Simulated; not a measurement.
# Photoemission of amorphous Ta2O5, part 4 of 7

How wide do site differences make the core lines of amorphous Ta2O5? Spin–orbit coupling is left out of the bands throughout.

DFT, PBEsol, plane-wave PAW, scalar-relativistic; PAW set soft_1.

So far, gap on the k-mesh (eV): step 3 (dynamics at 3500 K) 1.04.

## 5. Dynamics at 300 K

A short run with the thermostat set to 300 K, starting from rest and too brief to equilibrate, lets it settle further; the cutoff and mesh are cut down, since only a plausible structure is wanted.

The input, input.yaml:

```yaml
crystal:
  lattice:
    - [7.4148190106, 0.0, 0.0]
    - [0.0, 7.4148190106, 0.0]
    - [0.0, 0.0, 7.4148190106]
  atoms:
    - { symbol: Ta, position: [0.7741130565, 0.9936492634, 0.3140370553], spin: 0.6 }
    - { symbol: Ta, position: [0.2240984019, -0.0098040426, 0.378243696], spin: -0.6 }
    - { symbol: Ta, position: [0.4396984236, 1.1738754628, 0.7882762725], spin: 0.6 }
    - { symbol: Ta, position: [0.8593613724, 0.2648812098, -0.0072050146], spin: -0.6 }
    - { symbol: Ta, position: [0.3407556654, 0.6054260586, 0.6385230601], spin: 0.6 }
    - { symbol: Ta, position: [1.4062311865, 0.7198072091, 0.0071025227], spin: -0.6 }
    - { symbol: Ta, position: [0.4473515037, 0.3300620642, 0.2828547164], spin: 0.6 }
    - { symbol: Ta, position: [0.8969740037, 0.5294401235, 0.38578577], spin: -0.6 }
    - { symbol: O, position: [0.5209376321, 1.0382251715, 0.3204823247] }
    - { symbol: O, position: [0.6826069392, 0.2667914014, -0.2039695926] }
    - { symbol: O, position: [0.932626684, 0.0232986472, 0.0942398872] }
    - { symbol: O, position: [0.8199801831, 1.2792978885, 0.3175945839] }
    - { symbol: O, position: [-0.0244987546, 0.9462336095, 0.4494989836] }
    - { symbol: O, position: [0.4647460935, 0.5801372209, 0.2133754241] }
    - { symbol: O, position: [0.3613041425, 0.8227825048, 0.5393593732] }
    - { symbol: O, position: [0.2048369934, 0.6509962223, 0.8589831237] }
    - { symbol: O, position: [1.1228912917, 0.5255979196, 0.5168513098] }
    - { symbol: O, position: [0.7297810434, 0.5324189646, 0.5514083726] }
    - { symbol: O, position: [0.2332882797, 0.2577402644, -0.0654891454] }
    - { symbol: O, position: [0.2344460702, 0.1912500533, 0.2450778063] }
    - { symbol: O, position: [0.2655727705, 1.1182817141, 0.6193560219] }
    - { symbol: O, position: [0.9370965586, 0.4819748161, 0.1004448861] }
    - { symbol: O, position: [0.2556915355, 0.829665578, 0.2016667197] }
    - { symbol: O, position: [0.4449328804, 0.9452462854, -0.105170591] }
    - { symbol: O, position: [0.5504979863, 0.6259206898, 0.8257880638] }
    - { symbol: O, position: [0.5992206396, 0.2598097846, 0.0758316681] }
    - { symbol: O, position: [0.7859240578, 0.739851119, 0.265390932] }
    - { symbol: O, position: [0.4381996306, 0.3756927311, 0.5449522682] }
magnetization:
  spin_polarized: true
kpoints:
  mp_grid: { grid: [1, 1, 1] }
scf:
  occupations: { method: fermi_dirac, width: 0.1 }
  n_extra_bands: 20
hamiltonian:
  xc: pbesol
  pseudopotentials: { kind: paw, paw: { folder: soft_1 }, xc_functional: pbe }
output:
  forces: true
basis:
  ecutwfc: 320
md:
  timestep: 1.5
  n_steps: 264
  ensemble: nvt_langevin
  temperature: 300
  seed: 0
```

Started as:

```bash
$ dft run input.yaml --threads 8 --pin off --max-ram 23552MiB --backend cpu --events-out ev --progress --plain --runs-dir out
```

Numbers of over 12 decimals in the logs are rounded to 6 here.

Log:

```text
[...]
Crystal: 28 atoms, lattice volume = 407.663 Å³
Basis set: ecut = 320 eV, 5257 PW (Γ), exchange–correlation on 90×90×90 points (8 copies of the dense FFT grid, shifted against one another)
Bands: 132, of which v1, the nominal top of the filled ones, is band 112 counted from 1 (111 counted from 0)
Symmetry: 1 space group operations
k-points: 1
[...]
Starting moments: Σ|m| = 4.8 μB on 8 of 28 sites
[...]
SCF iter   1: F=—  HF=-89692.110193 eV  |F-HF|=—  |Δ(HF+E_count)|=         —  Δρ=3.20e-2 (↑3.20e-2 ↓3.20e-2)  dr2=1.53e1  dr2_m=2.60e-1  M=0.000 μB ∫|m|=1.327 μB  β_m=0.30  ethr=3.10e-3  ⟨swp⟩=5.5  Hψ=914  notcnv=0
[...]
SCF iter  17: F=-89688.251838 eV  HF=-89688.251838 eV  |F-HF|=4.87e-9  |Δ(HF+E_count)|=   1.76e-8  Δρ=8.99e-7 (↑8.99e-7 ↓8.54e-7)  dr2=1.51e-8  dr2_m=2.23e-11  M=-0.000 μB ∫|m|=0.000 μB  ethr=1.25e-11  ⟨swp⟩=2.0  Hψ=808  notcnv=0
[...]
SCF 1 converged in 17 iterations: F = -89688.251838 eV  dr2 = 1.51e-8
[...]
md step     0: t =     0.00 fs  T =     0.0 K  F+E_penalty+E_count = -89688.25183819 eV  E_kin = 0.000000 eV  (17 SCF iters)
[...]
SCF iter   9: F=-89688.331284 eV  HF=-89688.331284 eV  |F-HF|=1.11e-8  |Δ(HF+E_count)|=   6.11e-9  Δρ=7.83e-7 (↑7.83e-7 ↓7.82e-7)  dr2=1.74e-8  dr2_m=1.50e-13  M=-0.000 μB ∫|m|=0.000 μB  ethr=1.25e-11  ⟨swp⟩=2.0  Hψ=968  notcnv=0
[...]
SCF 2 converged in 9 iterations: F = -89688.331284 eV  dr2 = 1.74e-8
md step     1: t =     1.50 fs  T =    30.5 K  F+E_penalty+E_count = -89688.33128416 eV  E_kin = 0.110514 eV  (9 SCF iters)
[...]
SCF iter  11: F=-89688.555212 eV  HF=-89688.555212 eV  |F-HF|=1.36e-8  |Δ(HF+E_count)|=   2.53e-8  Δρ=8.57e-7 (↑8.57e-7 ↓8.57e-7)  dr2=1.84e-8  dr2_m=1.75e-14  M=-0.000 μB ∫|m|=0.000 μB  ethr=9.18e-12  ⟨swp⟩=2.0  Hψ=742  notcnv=0
[...]
SCF 3 converged in 11 iterations: F = -89688.555212 eV  dr2 = 1.84e-8
md step     2: t =     3.00 fs  T =    95.4 K  F+E_penalty+E_count = -89688.55521235 eV  E_kin = 0.345205 eV  (11 SCF iters)
[... from here on, the SCF cycles and remarks between the steps are left out ...]
md step     3: t =     4.50 fs  T =   201.8 K  F+E_penalty+E_count = -89688.89785342 eV  E_kin = 0.730548 eV  (12 SCF iters)
md step     4: t =     6.00 fs  T =   317.5 K  F+E_penalty+E_count = -89689.32326750 eV  E_kin = 1.148962 eV  (12 SCF iters)
md step     5: t =     7.50 fs  T =   434.9 K  F+E_penalty+E_count = -89689.78332942 eV  E_kin = 1.574116 eV  (8 SCF iters)
md step     6: t =     9.00 fs  T =   557.7 K  F+E_penalty+E_count = -89690.23080189 eV  E_kin = 2.018434 eV  (9 SCF iters)
md step     7: t =    10.50 fs  T =   669.3 K  F+E_penalty+E_count = -89690.62396348 eV  E_kin = 2.422272 eV  (8 SCF iters)
md step     8: t =    12.00 fs  T =   753.0 K  F+E_penalty+E_count = -89690.93200691 eV  E_kin = 2.725363 eV  (8 SCF iters)
md step     9: t =    13.50 fs  T =   812.5 K  F+E_penalty+E_count = -89691.13629003 eV  E_kin = 2.940678 eV  (8 SCF iters)
md step    10: t =    15.00 fs  T =   822.6 K  F+E_penalty+E_count = -89691.22678951 eV  E_kin = 2.977108 eV  (12 SCF iters)
md step    11: t =    16.50 fs  T =   785.6 K  F+E_penalty+E_count = -89691.21845032 eV  E_kin = 2.843330 eV  (8 SCF iters)
md step    12: t =    18.00 fs  T =   783.4 K  F+E_penalty+E_count = -89691.15395335 eV  E_kin = 2.835206 eV  (8 SCF iters)
md step    13: t =    19.50 fs  T =   745.1 K  F+E_penalty+E_count = -89691.07345792 eV  E_kin = 2.696887 eV  (8 SCF iters)
md step    14: t =    21.00 fs  T =   728.1 K  F+E_penalty+E_count = -89691.01081245 eV  E_kin = 2.635311 eV  (8 SCF iters)
md step    15: t =    22.50 fs  T =   699.7 K  F+E_penalty+E_count = -89691.00510133 eV  E_kin = 2.532480 eV  (9 SCF iters)
md step    16: t =    24.00 fs  T =   735.8 K  F+E_penalty+E_count = -89691.06892879 eV  E_kin = 2.663119 eV  (8 SCF iters)
md step    17: t =    25.50 fs  T =   714.7 K  F+E_penalty+E_count = -89691.17645210 eV  E_kin = 2.586861 eV  (8 SCF iters)
md step    18: t =    27.00 fs  T =   747.5 K  F+E_penalty+E_count = -89691.30136538 eV  E_kin = 2.705311 eV  (8 SCF iters)
md step    19: t =    28.50 fs  T =   775.0 K  F+E_penalty+E_count = -89691.41334033 eV  E_kin = 2.804986 eV  (8 SCF iters)
md step    20: t =    30.00 fs  T =   805.3 K  F+E_penalty+E_count = -89691.49157971 eV  E_kin = 2.914632 eV  (13 SCF iters)
md step    21: t =    31.50 fs  T =   802.5 K  F+E_penalty+E_count = -89691.53683848 eV  E_kin = 2.904625 eV  (8 SCF iters)
md step    22: t =    33.00 fs  T =   791.8 K  F+E_penalty+E_count = -89691.55258083 eV  E_kin = 2.865687 eV  (9 SCF iters)
md step    23: t =    34.50 fs  T =   790.7 K  F+E_penalty+E_count = -89691.54923998 eV  E_kin = 2.861690 eV  (8 SCF iters)
md step    24: t =    36.00 fs  T =   759.3 K  F+E_penalty+E_count = -89691.54819675 eV  E_kin = 2.748248 eV  (8 SCF iters)
md step    25: t =    37.50 fs  T =   759.1 K  F+E_penalty+E_count = -89691.56224457 eV  E_kin = 2.747539 eV  (8 SCF iters)
md step    26: t =    39.00 fs  T =   729.1 K  F+E_penalty+E_count = -89691.58958645 eV  E_kin = 2.638981 eV  (8 SCF iters)
md step    27: t =    40.50 fs  T =   720.5 K  F+E_penalty+E_count = -89691.63089094 eV  E_kin = 2.607782 eV  (8 SCF iters)
md step    28: t =    42.00 fs  T =   693.4 K  F+E_penalty+E_count = -89691.68694341 eV  E_kin = 2.509739 eV  (8 SCF iters)
md step    29: t =    43.50 fs  T =   711.1 K  F+E_penalty+E_count = -89691.76116080 eV  E_kin = 2.573577 eV  (8 SCF iters)
md step    30: t =    45.00 fs  T =   715.4 K  F+E_penalty+E_count = -89691.84824321 eV  E_kin = 2.589356 eV  (12 SCF iters)
md step    31: t =    46.50 fs  T =   727.5 K  F+E_penalty+E_count = -89691.93979790 eV  E_kin = 2.633028 eV  (8 SCF iters)
md step    32: t =    48.00 fs  T =   749.9 K  F+E_penalty+E_count = -89692.02663731 eV  E_kin = 2.714021 eV  (8 SCF iters)
md step    33: t =    49.50 fs  T =   782.1 K  F+E_penalty+E_count = -89692.10094636 eV  E_kin = 2.830516 eV  (8 SCF iters)
md step    34: t =    51.00 fs  T =   792.9 K  F+E_penalty+E_count = -89692.15952086 eV  E_kin = 2.869587 eV  (9 SCF iters)
md step    35: t =    52.50 fs  T =   805.4 K  F+E_penalty+E_count = -89692.19776288 eV  E_kin = 2.914909 eV  (9 SCF iters)
md step    36: t =    54.00 fs  T =   766.4 K  F+E_penalty+E_count = -89692.20678528 eV  E_kin = 2.773819 eV  (8 SCF iters)
SCF iter   1: F=—  HF=-89692.189389 eV  |F-HF|=—  |Δ(HF+E_count)|=         —  Δρ=1.25e-4 (↑1.24e-4 ↓1.25e-4)  dr2=1.50e-4  dr2_m=2.66e-7  M=0.000 μB ∫|m|=0.000 μB  β_m=0.65  ethr=2.80e-7  ⟨swp⟩=4.0  Hψ=742  notcnv=0  defer=12
[...]
SCF iter   8: F=-89692.189431 eV  HF=-89692.189431 eV  |F-HF|=3.49e-9  |Δ(HF+E_count)|=   1.93e-8  Δρ=6.33e-7 (↑6.33e-7 ↓6.31e-7)  dr2=8.80e-9  dr2_m=1.58e-13  M=-0.000 μB ∫|m|=0.000 μB  ethr=1.24e-11  ⟨swp⟩=2.0  Hψ=744  notcnv=0
[...]
SCF 38 converged in 8 iterations: F = -89692.189431 eV  dr2 = 8.80e-9
md step    37: t =    55.50 fs  T =   768.1 K  F+E_penalty+E_count = -89692.18943121 eV  E_kin = 2.779925 eV  (8 SCF iters)
SCF iter   1: F=—  HF=-89692.157826 eV  |F-HF|=—  |Δ(HF+E_count)|=         —  Δρ=1.11e-4 (↑1.11e-4 ↓1.10e-4)  dr2=1.13e-4  dr2_m=2.54e-7  M=0.000 μB ∫|m|=0.000 μB  β_m=0.65  ethr=6.68e-7  ⟨swp⟩=4.0  Hψ=780  notcnv=0  defer=4
[...]
SCF iter   6: F=—  HF=-89692.157877 eV  |F-HF|=—  |Δ(HF+E_count)|=   6.50e-8  Δρ=1.87e-6 (↑1.87e
```

It took 6 min on 8 threads of Arm Neoverse V1, shared host; peak memory 0.55 GiB.

The trajectory, sampled:

```
time (fs)  T (K)  potential (meV/atom)
      0.0      0                   0.0
     27.0    747                -108.9
     52.5    805                -140.9
     79.5    813                -165.2
    105.0    797                -192.6
    132.0    477                -163.4
    159.0    553                -201.3
    184.5    446                -192.5
    211.5    538                -215.6
    237.0    398                -201.7
    264.0    354                -195.6
    291.0    463                -223.4
    316.5    361                -216.9
    343.5    359                -229.1
    369.0    454                -245.1
    396.0    355                -236.1
```

Mean square displacement at the end: Ta 0.21 Å², O 0.28 Å².

Positions (Å) and forces (eV/Å) at 396.0 fs:

```xyz
28
Lattice="7.415 0.000 0.000 0.000 7.415 0.000 0.000 0.000 7.415" Properties=species:S:1:pos:R:3:forces:R:3 pbc="T T T"
Ta    6.160    7.547    2.144    1.258   -2.443    1.533
Ta    2.296   -0.160    2.883    0.218    0.291    0.314
Ta    3.261    8.947    5.912   -0.108   -0.827   -1.554
Ta    6.039    2.040   -0.189    1.363   -0.828   -0.825
Ta    2.171    4.176    4.706   -0.647    1.465    0.016
Ta   10.209    5.521   -0.192    0.724    1.153   -0.356
Ta    3.801    2.655    2.189    0.265   -0.147    1.449
Ta    6.615    3.991    2.293   -0.171    1.018    1.176
O     4.297    7.811    2.711    0.114    0.083    0.008
O     5.330    1.830   -1.889   -0.252    0.042    0.529
O     6.847    0.426    0.415   -0.284    0.462   -1.530
O     6.044    9.482    2.119   -1.053    1.260   -0.767
O     0.325    7.406    3.119   -0.873    0.105    0.548
O     3.283    4.061    1.081   -0.242    0.375    0.534
O     2.869    5.485    3.512   -1.050   -0.474    0.408
O     1.324    5.302    6.137   -0.284   -0.181   -0.101
O     7.885    4.017    3.628    0.640   -0.087    0.008
O     5.044    3.901    3.252    0.067   -0.439   -0.962
O     1.769    2.595   -1.286    0.021   -0.118    0.520
O     2.219    1.659    2.126   -0.479    0.346   -0.294
O     2.448    7.755    4.729   -0.175    0.143    0.673
O     6.996    3.525    0.418   -0.090    0.670   -0.536
O     1.908    6.358    1.294   -0.557   -0.589   -0.685
O     3.567    7.248   -0.548   -0.244   -1.235    0.399
O     3.678    4.526    5.805    1.292    0.121    1.625
O     4.251    1.959    0.369    0.238    0.116   -0.336
O     5.942    5.705    1.791    0.110    0.107   -0.470
O     3.251    2.679    4.200    0.198   -0.389   -1.325
```

From the last frames. The pair distribution g(r) by r; read off at these points:

```csv
r (Å),O–O,O–Ta,Ta–Ta
0.03,0,0,0
0.23,0,0,0
0.36,0,0,0
0.55,0,0,0
0.75,0,0,0
0.94,0,0,0
1.07,0,0,0
1.27,0,0,0
1.46,0,0,0
1.65,0,0,0
1.78,0,0.736,0
1.98,0,8.18,0
2.17,0,1.32,0
2.30,0.412,1.25,0
2.50,3.11,0,0
2.69,2.59,0,0
2.82,2.86,0,0
2.89,1.95,0,1.41
3.02,1.51,0.129,1.72
3.15,1.64,0,3.55
3.21,0.727,0.417,1.51
3.41,1.29,0.404,0
3.54,1.35,0.594,1.87
3.73,0.427,2.55,0
3.93,0.608,0.710,3.93
4.12,0.700,1.54,0
4.25,0.709,1.86,0.865
4.44,0.269,1.70,0
4.64,0.305,1.49,0.726
4.83,0.990,1.04,1.17
4.96,1.31,0.270,0.634
5.16,1.37,0.206,0
```

Beyond half the shortest lattice vector, 3.7 Å, g(r) counts periodic images.

This step gave:

| Quantity | Value |
| --- | --- |
| free energy | -89694.8626 eV |
| Fermi energy | 7.709 eV |
| gap by band count | 3.087 eV |

No moment survives the cycle: this start ends non-magnetic.

(Part 4 of 7 ends here.)

[Logs are printed without paths, hosts, clocks, repeated set-up lines and the standing remarks that a program may print on its own settings, such as how far it seeks lower states.]

[Hosts, paths, dates, database ids (printed as entryN), source tags and the programs' standing remarks are cut or masked in the printed files.]

[Maps of the electrostatic potential energy from the program leave out the sawtooth potential of an applied field or a dipole correction, so their vacuum need not be flat; work functions include it.]
